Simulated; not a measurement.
# Generalised stacking fault on (111) (glide set) of a Ge-Sn solid solution (48 atoms): support functions against a reference, part 2 of 3

Wanted: errors and times of a linear-scaling basis for generalised stacking fault on (111) (glide set) of a Ge-Sn solid solution (48 atoms). A setting counts as converged where the r.m.s. difference of forces stays under 1 % of the r.m.s. force.

Kohn-Sham DFT, PBE, PAW (set soft_2), plane waves.

The cell: 34 Ge and 14 Sn. The host structure and its lattice constant were typed by rule, without a check against the phase diagram.

So far. Step 4 (Support functions low): Forces differ from the reference by 1.2 meV/Å r.m.s., 0.050 % of their size, well within a tolerance of 1 %; the energy by -1.4 meV/atom. It took 2.2 min and 16 cycles; the reference's time can't be set against it, since the two runs asked for unlike analyses. The two runs also began from different starting densities, which bears on cycles and time.

## (6) Support functions medium, spacing 0.411 Å (grid laid 0.401 Å)

The grid spacing sets how fine a wave the support functions can hold. The typed value is an upper bound: the grid laid has 24×18×54 points, 0.401 Å apart at most.

This step: Kohn-Sham DFT, PBE, PAW (set soft_2), localised support functions (medium).

The input, input.yaml:

```yaml
crystal:
  lattice:
    - [8.33424, 0.0, 0.0]
    - [0.0, 7.21767, 0.0]
    - [0.69449, 0.0, 20.51464]
  atoms:
    [... the 48 atom lines of step 2 ...]
kpoints:
  mp_grid: { grid: [2, 2, 1] }
hamiltonian:
  xc: pbe
scf:
  occupations: { method: fermi_dirac, width: 0.025 }
  eigensolver: { kind: { support_functions: { accuracy: medium, spacing: 0.411 } } }
  mixing: { beta: 0.4 }
  max_iter: 150
output:
  forces: true
```

On the command line:

```console
$ dft run input.yaml --threads 4 --pin off --max-ram 8192MiB --backend cpu --events-out ev --progress --plain --runs-dir out
```

Numbers of over 12 decimals in the logs are rounded to 6 here.

Output:

```text
Warning: scf.eigensolver.kind.support_functions: disabling space-group detection — the functions' gradient is summed over unrotated k-points, so no spatial operation reduces the k-mesh or symmetrises the density; time reversal is kept, so that k and −k are solved as one point where they differ and the mesh holds both, and exact exchange and, on two spinor components, a DFT+U term hold to it where the run has them: [...]
settings of this run that can trade accuracy for cost: scf.eigensolver.kind.support_functions [...]
Engine: dft, aarch64-unknown-linux-gnu
Pseudopotentials: kind: paw
Pseudopotential: Ge, paw, valence charge 14, recommended cutoff 420 eV (normal), Ge.paw
Pseudopotential: Sn, paw, valence charge 14, recommended cutoff 420 eV (normal), Sn.paw
[... 5 lines on functional and potentials left out ...]
Crystal: 48 atoms, lattice volume = 1234.033 Å³
Basis set: ecut = 420 eV, 24125 PW (Γ), exchange–correlation on 120×100×288 points (8 copies of the dense FFT grid, shifted against one another)
Bands: 404, of which v1, the nominal top of the filled ones, is band 336 counted from 1 (335 counted from 0)
Symmetry: 1 space group operations
k-points: 4
[... 5 lines on functional and potentials left out ...]
Initial density: superposition of atomic densities (chi_scale 0.1, normalization cell, long waves kept (reshape's long-wave potential 0.14 eV rms))
Initial wavefunctions: pseudopotential atomic-orbital guess
Eigensolver: Support functions (medium, 24×18×54 points, laid for a spacing of at most 0.411000 Å, radius 4.405857 Å, 2 species' potentials softened for the grid, 2 wholly corrected for its errors in the mean over positions, 2 with the egg-box correction, energy correction by stochastic trace)
Functional: x = pbe(κ = 0.804, μ = 0.219515), c = pbe(β = 0.066725)
SCF iter   1: F=—  HF=-230184.771002 eV  |F-HF|=—  |Δ(HF+E_count)|=         —  Δρ=2.80e-2  dr2=8.66e0  ethr=1.00e-1
preconditioner: auto → Kerker (q_TF=auto, 2.465 Å⁻¹)  [metal: Δε(μ)=0.030 eV  Ē_g=21.859 eV  σ=0.025 eV  W_gap=0.29  n_scr=320 (ndim 8)  ℏωp=27.4 eV  f_vac=0.001  D(μ)=12.41/eV (n_scr^D=56)]
SCF iter   2: F=—  HF=-230198.237022 eV  |F-HF|=—  |Δ(HF+E_count)|=    1.35e1  Δρ=2.98e-2  dr2=1.25e1  ethr=1.29e-3
SCF iter   3: F=—  HF=-230195.908261 eV  |F-HF|=—  |Δ(HF+E_count)|=    2.33e0  Δρ=2.22e-2  dr2=7.82e0  ethr=1.29e-3  κ⁻¹=1.0e0(r=1)
SCF iter   4: F=—  HF=-230194.092483 eV  |F-HF|=—  |Δ(HF+E_count)|=    1.82e0  Δρ=9.05e-3  dr2=2.01e0  ethr=1.16e-3  κ⁻¹=9.0e-3(r=2)
SCF iter   5: F=—  HF=-230193.405546 eV  |F-HF|=—  |Δ(HF+E_count)|=   6.87e-1  Δρ=5.39e-3  dr2=4.44e-1  ethr=2.99e-4  κ⁻¹=2.2e-4(r=3)
SCF iter   6: F=—  HF=-230193.580348 eV  |F-HF|=—  |Δ(HF+E_count)|=   1.75e-1  Δρ=3.42e-3  dr2=2.92e-1  ethr=6.61e-5  κ⁻¹=1.8e-4(r=4)
SCF iter   7: F=—  HF=-230193.706061 eV  |F-HF|=—  |Δ(HF+E_count)|=   1.26e-1  Δρ=9.95e-4  dr2=4.49e-2  ethr=4.34e-5  κ⁻¹=4.7e-6(r=5)
SCF iter   8: F=—  HF=-230193.719373 eV  |F-HF|=—  |Δ(HF+E_count)|=   1.33e-2  Δρ=1.14e-3  dr2=1.99e-2  ethr=6.68e-6  κ⁻¹=3.0e-6(r=6)
SCF iter   9: F=—  HF=-230193.708704 eV  |F-HF|=—  |Δ(HF+E_count)|=   1.07e-2  Δρ=8.32e-4  dr2=1.06e-2  ethr=2.96e-6  κ⁻¹=2.0e-6(r=7)
SCF iter  10: F=—  HF=-230193.708268 eV  |F-HF|=—  |Δ(HF+E_count)|=   4.37e-4  Δρ=4.32e-4  dr2=2.05e-3  ethr=1.57e-6  κ⁻¹=8.7e-7(r=7)
SCF iter  11: F=—  HF=-230193.717905 eV  |F-HF|=—  |Δ(HF+E_count)|=   9.64e-3  Δρ=2.34e-4  dr2=7.46e-4  ethr=3.05e-7  κ⁻¹=4.0e-6(r=7)
SCF iter  12: F=—  HF=-230193.719198 eV  |F-HF|=—  |Δ(HF+E_count)|=   1.29e-3  Δρ=1.57e-4  dr2=2.37e-4  ethr=1.11e-7  κ⁻¹=7.2e-6(r=7)
SCF iter  13: F=—  HF=-230193.720756 eV  |F-HF|=—  |Δ(HF+E_count)|=   1.56e-3  Δρ=4.01e-5  dr2=3.55e-5  ethr=3.52e-8  κ⁻¹=1.9e-5(r=7)
SCF iter  14: F=—  HF=-230193.721809 eV  |F-HF|=—  |Δ(HF+E_count)|=   1.05e-3  Δρ=2.58e-5  dr2=1.29e-5  ethr=5.28e-9  κ⁻¹=4.2e-5(r=7)
```

The job ended after 60 s (4 threads of Arm Neoverse V2, shared host; peak memory 1.8 GiB).

Residual by cycle:

cycle, log10 residual and a bar from the least value:
```
        1        0.9 #############################
        2        1.1 ##############################
        3        0.9 #############################
        5       -0.4 #######################
        6       -0.5 ######################
        7       -1.3 ##################
        8       -1.7 ################
        9       -2.0 ###############
       10       -2.7 ###########
       12       -3.6 ######
       13       -4.4 ##
       14       -4.9
```

The run was cut off at its time limit.

After 14 cycles the residual stands at 1.3e-5.

The session had allowed this step about 60 s.

## (7) Support functions medium, spacing 0.343 Å (grid laid 0.342 Å)

The grid spacing sets how fine a wave the support functions can hold. The typed value is an upper bound: the grid laid has 30×24×60 points, 0.342 Å apart at most.

input.yaml, the sections that differ from step 6:

```yaml
scf:
  occupations: { method: fermi_dirac, width: 0.025 }
  eigensolver: { kind: { support_functions: { accuracy: medium, spacing: 0.343 } } }
  mixing: { beta: 0.4 }
  max_iter: 150
# crystal, kpoints, hamiltonian, output: as in step 6
```

Output:

```text
Warning: scf.eigensolver.kind.support_functions: disabling space-group detection — the functions' gradient is summed over unrotated k-points, so no spatial operation reduces the k-mesh or symmetrises the density; time reversal is kept, so that k and −k are solved as one point where they differ and the mesh holds both, and exact exchange and, on two spinor components, a DFT+U term hold to it where the run has them: [...]
settings of this run that can trade accuracy for cost: scf.eigensolver.kind.support_functions [...]
Engine: dft, aarch64-unknown-linux-gnu
Pseudopotentials: kind: paw
Pseudopotential: Ge, paw, valence charge 14, recommended cutoff 420 eV (normal), Ge.paw
Pseudopotential: Sn, paw, valence charge 14, recommended cutoff 420 eV (normal), Sn.paw
[... 5 lines on functional and potentials left out ...]
Crystal: 48 atoms, lattice volume = 1234.033 Å³
Basis set: ecut = 420 eV, 24125 PW (Γ), exchange–correlation on 120×100×288 points (8 copies of the dense FFT grid, shifted against one another)
Bands: 404, of which v1, the nominal top of the filled ones, is band 336 counted from 1 (335 counted from 0)
Symmetry: 1 space group operations
k-points: 4
[... 5 lines on functional and potentials left out ...]
Initial density: superposition of atomic densities (chi_scale 0.1, normalization cell, long waves kept (reshape's long-wave potential 0.14 eV rms))
Initial wavefunctions: pseudopotential atomic-orbital guess
Eigensolver: Support functions (medium, 30×24×60 points, laid for a spacing of at most 0.343000 Å, radius 4.405857 Å, 2 species' potentials softened for the grid, 2 wholly corrected for its errors in the mean over positions, 2 with the egg-box correction, energy correction by stochastic trace)
Functional: x = pbe(κ = 0.804, μ = 0.219515), c = pbe(β = 0.066725)
SCF iter   1: F=—  HF=-230319.308644 eV  |F-HF|=—  |Δ(HF+E_count)|=         —  Δρ=2.68e-2  dr2=8.19e0  ethr=1.00e-1
preconditioner: auto → Kerker (q_TF=auto, 2.465 Å⁻¹)  [metal: Δε(μ)=0.037 eV  Ē_g=22.016 eV  σ=0.025 eV  W_gap=0.35  n_scr=320 (ndim 8)  ℏωp=27.4 eV  f_vac=0.001  D(μ)=11.97/eV (n_scr^D=56)]
SCF iter   2: F=—  HF=-230350.148442 eV  |F-HF|=—  |Δ(HF+E_count)|=    3.08e1  Δρ=2.68e-2  dr2=1.04e1  ethr=1.22e-3
SCF iter   3: F=—  HF=-230350.152274 eV  |F-HF|=—  |Δ(HF+E_count)|=   3.83e-3  Δρ=1.75e-2  dr2=5.68e0  ethr=1.22e-3  κ⁻¹=1.0e0(r=1)
SCF iter   4: F=—  HF=-230349.482332 eV  |F-HF|=—  |Δ(HF+E_count)|=   6.70e-1  Δρ=5.92e-3  dr2=1.34e0  ethr=8.46e-4  κ⁻¹=6.3e-3(r=2)
SCF iter   5: F=—  HF=-230349.374146 eV  |F-HF|=—  |Δ(HF+E_count)|=   1.08e-1  Δρ=4.31e-3  dr2=3.47e-1  ethr=1.99e-4  κ⁻¹=3.0e-4(r=3)
SCF iter   6: F=—  HF=-230349.434649 eV  |F-HF|=—  |Δ(HF+E_count)|=   6.05e-2  Δρ=2.46e-3  dr2=1.58e-1  ethr=5.17e-5  κ⁻¹=1.4e-4(r=4)
SCF iter   7: F=—  HF=-230349.486917 eV  |F-HF|=—  |Δ(HF+E_count)|=   5.23e-2  Δρ=8.68e-4  dr2=3.98e-2  ethr=2.34e-5  κ⁻¹=6.7e-6(r=5)
SCF iter   8: F=—  HF=-230349.487872 eV  |F-HF|=—  |Δ(HF+E_count)|=   9.56e-4  Δρ=5.14e-4  dr2=1.58e-2  ethr=5.93e-6  κ⁻¹=3.1e-6(r=6)
SCF iter   9: F=—  HF=-230349.486677 eV  |F-HF|=—  |Δ(HF+E_count)|=   1.19e-3  Δρ=4.82e-4  dr2=4.77e-3  ethr=2.35e-6  κ⁻¹=2.9e-6(r=7)
SCF iter  10: F=—  HF=-230349.490988 eV  |F-HF|=—  |Δ(HF+E_count)|=   4.31e-3  Δρ=3.25e-4  dr2=1.96e-3  ethr=7.10e-7  κ⁻¹=1.0e-5(r=7)
SCF iter  11: F=—  HF=-230349.493917 eV  |F-HF|=—  |Δ(HF+E_count)|=   2.93e-3  Δρ=1.31e-4  dr2=2.30e-4  ethr=2.92e-7  κ⁻¹=1.5e-6(r=7)
SCF iter  12: F=—  HF=-230349.495354 eV  |F-HF|=—  |Δ(HF+E_count)|=   1.44e-3  Δρ=8.44e-5  dr2=1.25e-4  ethr=3.42e-8  κ⁻¹=3.7e-6(r=7)
SCF iter  13: F=—  HF=-230349.496273 eV  |F-HF|=—  |Δ(HF+E_count)|=   9.19e-4  Δρ=3.92e-5  dr2=6.20e-5  ethr=1.86e-8  κ⁻¹=5.2e-6(r=7)
SCF iter  14: F=—  HF=-230349.497063 eV  |F-HF|=—  |Δ(HF+E_count)|=   7.90e-4  Δρ=2.63e-5  dr2=1.11e-5  ethr=9.23e-9  κ⁻¹=1.1e-4(r=7)
SCF iter  15: F=—  HF=-230349.497772 eV  |F-HF|=—  |Δ(HF+E_count)|=   7.09e-4  Δρ=1.63e-5  dr2=5.57e-6  ethr=1.65e-9  κ⁻¹=2.6e-5(r=7)
SCF iter  16: F=—  HF=-230349.498388 eV  |F-HF|=—  |Δ(HF+E_count)|=   6.17e-4  Δρ=8.87e-6  dr2=9.76e-7  ethr=8.28e-10  κ⁻¹=2.1e-5(r=7)
```

The job ended after 77 s (4 threads; peak memory 2.1 GiB).

Residual by cycle:

cycle, log10 residual and a bar from the least value:
```
        1        0.9 ##############################
        2        1.0 ##############################
        4        0.1 ##########################
        5       -0.5 ########################
        6       -0.8 ######################
        8       -1.8 ##################
        9       -2.3 ################
       11       -3.6 ##########
       12       -3.9 #########
       13       -4.2 ########
       15       -5.3 ###
       16       -6.0
```

The run was cut off at its time limit.

After 16 cycles the residual stands at 9.8e-7.

## (8) Support functions medium, spacing 0.297 Å (grid laid 0.285 Å)

The grid spacing sets how fine a wave the support functions can hold. The typed value is an upper bound: the grid laid has 30×30×72 points, 0.285 Å apart at most.

input.yaml, the sections that differ from step 7:

```yaml
scf:
  occupations: { method: fermi_dirac, width: 0.025 }
  eigensolver: { kind: { support_functions: { accuracy: medium, spacing: 0.297 } } }
  mixing: { beta: 0.4 }
  max_iter: 150
# crystal, kpoints, hamiltonian, output: as in step 7
```

Output:

```text
[...]
Crystal: 48 atoms, lattice volume = 1234.033 Å³
Basis set: ecut = 420 eV, 24125 PW (Γ), exchange–correlation on 120×100×288 points (8 copies of the dense FFT grid, shifted against one another)
Bands: 404, of which v1, the nominal top of the filled ones, is band 336 counted from 1 (335 counted from 0)
Symmetry: 1 space group operations
k-points: 4
[...]
SCF iter   1: F=—  HF=-230321.809487 eV  |F-HF|=—  |Δ(HF+E_count)|=         —  Δρ=2.83e-2  dr2=8.54e0  ethr=1.00e-1
[...]
SCF iter  17: F=-230351.649620 eV  HF=-230351.649620 eV  |F-HF|=3.74e-7  |Δ(HF+E_count)|=   5.40e-4  Δρ=6.66e-6  dr2=8.97e-7  ethr=2.73e-10
SCF 1 converged in 17 iterations: F = -230351.664524 eV  dr2 = 8.97e-7
[...]
SCF converged after 17 iterations
[...]
Free energy (F): -230351.664524 eV
[...]
Internal energy: -230351.636673 eV  (E = F + TS)
E sigma→0 (E₀):  -230351.650599 eV
Entropy (-TS):   -0.027851 eV (-0.580 meV/atom)
Fermi energy:    8.372065 eV
[...]
--- Forces (eV/Å), atoms counted from 1 ---
  atom   1  Ge    -5.10865534    -3.58345639     2.17406501
  atom   2  Sn     1.27447673    -0.61510621    -1.24060447
  atom   3  Sn    -1.54312980     0.65992904     0.98233299
  atom   4  Ge     0.79994269     0.48408118     0.91421451
  atom   5  Sn    -8.82829326    -6.84572443     4.74634342
  atom   6  Ge    -1.36873079     0.67836546     0.71381758
  atom   7  Ge     1.40490407    -0.74597352     0.51544148
  atom   8  Ge    -0.98602074    -0.54620532    -0.95491630
  atom   9  Ge    -8.47723318    -6.64880083     4.95924328
  atom  10  Ge    -1.09659286    -0.86399100    -0.87430495
  atom  11  Sn    -1.17317681    -0.85095237     0.67634176
  atom  12  Ge     1.01530550    -0.53890023     0.34861475
  atom  13  Sn     0.23978758    -0.02529188    -1.80699856
  atom  14  Sn     0.15433960     0.08117000     1.72910887
[...]
atom  47  Ge     0.12680912    -0.01997164    -0.05150803
  atom  48  Ge     4.24296692     2.28545096    -2.40602628
  max |Σ_I F_I| component: 8.95e-2 eV/Å
--- Band table (eV) ---
[...]
```

Run time: 93 s. Hardware: 4 threads; peak memory 2.3 GiB; 5.8 min of CPU time.

The program notes that the forces don't sum to zero within tolerance and the grid leaves an egg-box force.

Forces differ from the reference by 5.1 meV/Å r.m.s., 0.22 % of their size, well within a tolerance of 1 %; the energy by -3.9 meV/atom. The two runs also began from different starting densities, which bears on cycles and time. The setting is coarser than the default on purpose.

## (9) Support functions medium, spacing 0.263 Å (grid laid 0.241 Å)

The grid spacing sets how fine a wave the support functions can hold. The typed value is an upper bound: the grid laid has 36×30×90 points, 0.241 Å apart at most.

input.yaml, the sections that differ from step 8:

```yaml
scf:
  occupations: { method: fermi_dirac, width: 0.025 }
  eigensolver: { kind: { support_functions: { accuracy: medium, spacing: 0.263 } } }
  mixing: { beta: 0.4 }
  max_iter: 150
# crystal, kpoints, hamiltonian, output: as in step 8
```

Output:

```text
[...]
Crystal: 48 atoms, lattice volume = 1234.033 Å³
Basis set: ecut = 420 eV, 24125 PW (Γ), exchange–correlation on 120×100×288 points (8 copies of the dense FFT grid, shifted against one another)
Bands: 404, of which v1, the nominal top of the filled ones, is band 336 counted from 1 (335 counted from 0)
Symmetry: 1 space group operations
k-points: 4
[...]
SCF iter   1: F=—  HF=-230322.038581 eV  |F-HF|=—  |Δ(HF+E_count)|=         —  Δρ=2.82e-2  dr2=8.55e0  ethr=1.00e-1
[...]
SCF iter  17: F=—  HF=-230351.548785 eV  |F-HF|=—  |Δ(HF+E_count)|=   8.65e-7  Δρ=9.82e-6  dr2=1.25e-6  ethr=5.18e-10  κ⁻¹=5.6e-5(r=7)
SCF iter  18: F=-230351.548785 eV  HF=-230351.548786 eV  |F-HF|=7.53e-8  |Δ(HF+E_count)|=   7.40e-7  Δρ=4.87e-6  dr2=5.06e-7  ethr=1.86e-10
SCF 1 converged in 18 iterations: F = -230351.563505 eV  dr2 = 5.06e-7
[...]
SCF converged after 18 iterations
[...]
Free energy (F): -230351.563505 eV
[...]
Internal energy: -230351.535646 eV  (E = F + TS)
E sigma→0 (E₀):  -230351.549576 eV
Entropy (-TS):   -0.027859 eV (-0.580 meV/atom)
Fermi energy:    8.371867 eV
[...]
Σ components = -230351.563505   (vs F -230351.563505, Δ=0.00e0)
--- Forces (eV/Å), atoms counted from 1 ---
  atom   1  Ge    -5.10562012    -3.58227123     2.18317350
  atom   2  Sn     1.27262574    -0.61630663    -1.24485769
  atom   3  Sn    -1.54369140     0.66088300     0.98790737
  atom   4  Ge     0.80872476     0.48284032     0.90030575
[...]
atom  48  Ge     4.23770021     2.28426534    -2.40860192
  max |Σ_I F_I| component: 5.01e-3 eV/Å
--- Band table (eV) ---
[...]
```

It took 1.7 min on 4 threads; peak memory 2.7 GiB; 6.6 min of CPU time.

Keys that differ from the reference: support_functions.accuracy = "medium", support_functions.spacing = 0.263, scf.max_iter = 150 and scf.mixing.beta = 0.4.

Forces differ from the reference by 0.89 meV/Å r.m.s., 0.038 % of their size, well within a tolerance of 1 %; the energy by -1.8 meV/atom. The two runs also began from different starting densities, which bears on cycles and time.

## (10) Support functions medium, spacing 0.206 Å (grid laid 0.200 Å)

The grid spacing sets how fine a wave the support functions can hold. The typed value is an upper bound: the grid laid has 48×36×108 points, 0.200 Å apart at most.

input.yaml, the sections that differ from step 9:

```yaml
scf:
  occupations: { method: fermi_dirac, width: 0.025 }
  eigensolver: { kind: { support_functions: { accuracy: medium, spacing: 0.206 } } }
  mixing: { beta: 0.4 }
  max_iter: 150
# crystal, kpoints, hamiltonian, output: as in step 9
```

Output:

```text
[...]
Crystal: 48 atoms, lattice volume = 1234.033 Å³
Basis set: ecut = 420 eV, 24125 PW (Γ), exchange–correlation on 120×100×288 points (8 copies of the dense FFT grid, shifted against one another)
Bands: 404, of which v1, the nominal top of the filled ones, is band 336 counted from 1 (335 counted from 0)
Symmetry: 1 space group operations
k-points: 4
[...]
SCF iter   1: F=—  HF=-230322.073332 eV  |F-HF|=—  |Δ(HF+E_count)|=         —  Δρ=2.82e-2  dr2=8.54e0  ethr=1.00e-1
[...]
SCF iter  17: F=—  HF=-230351.532621 eV  |F-HF|=—  |Δ(HF+E_count)|=   4.88e-4  Δρ=8.94e-6  dr2=1.27e-6  ethr=3.93e-10  κ⁻¹=1.3e-5(r=7)
SCF iter  18: F=-230351.532622 eV  HF=-230351.532622 eV  |F-HF|=5.91e-9  |Δ(HF+E_count)|=   6.30e-7  Δρ=3.15e-6  dr2=2.40e-7  ethr=1.88e-10
SCF 1 converged in 18 iterations: F = -230351.547102 eV  dr2 = 2.40e-7
[...]
SCF converged after 18 iterations
[...]
Free energy (F): -230351.547102 eV
[...]
Internal energy: -230351.519250 eV  (E = F + TS)
E sigma→0 (E₀):  -230351.533176 eV
Entropy (-TS):   -0.027852 eV (-0.580 meV/atom)
Fermi energy:    8.371720 eV
[...]
Σ components = -230351.547102   (vs F -230351.547102, Δ=0.00e0)
--- Forces (eV/Å), atoms counted from 1 ---
  atom   1  Ge    -5.09907927    -3.57648769     2.17920118
  atom   2  Sn     1.27283640    -0.61503767    -1.24475017
  atom   3  Sn    -1.54374757     0.65901682     0.98791097
  atom   4  Ge     0.80867800     0.48309846     0.89976277
[...]
atom  48  Ge     4.23300146     2.28020889    -2.40491165
  max |Σ_I F_I| component: 5.15e-3 eV/Å
--- Band table (eV) ---
[...]
```

Run time: 2.5 min. Hardware: 4 threads; peak memory 3.6 GiB; 9.8 min of CPU time.

Keys that differ from the reference: support_functions.accuracy = "medium", support_functions.spacing = 0.206, scf.max_iter = 150 and scf.mixing.beta = 0.4.

Forces differ from the reference by 2.4 meV/Å r.m.s., 0.10 % of their size, well within a tolerance of 1 %; the energy by -1.5 meV/atom. It took 2.5 min and 18 cycles; the reference's time can't be set against it, since the two runs asked for unlike analyses. The two runs also began from different starting densities, which bears on cycles and time.

(Continued in part 3 of 3.)

[Logs are printed without paths, hosts, clocks, repeated set-up lines and the standing remarks that a program may print on its own settings, such as how far it seeks lower states.]

[Hosts, paths, dates, database ids (printed as entryN), source tags and the programs' standing remarks are cut or masked in the printed files.]
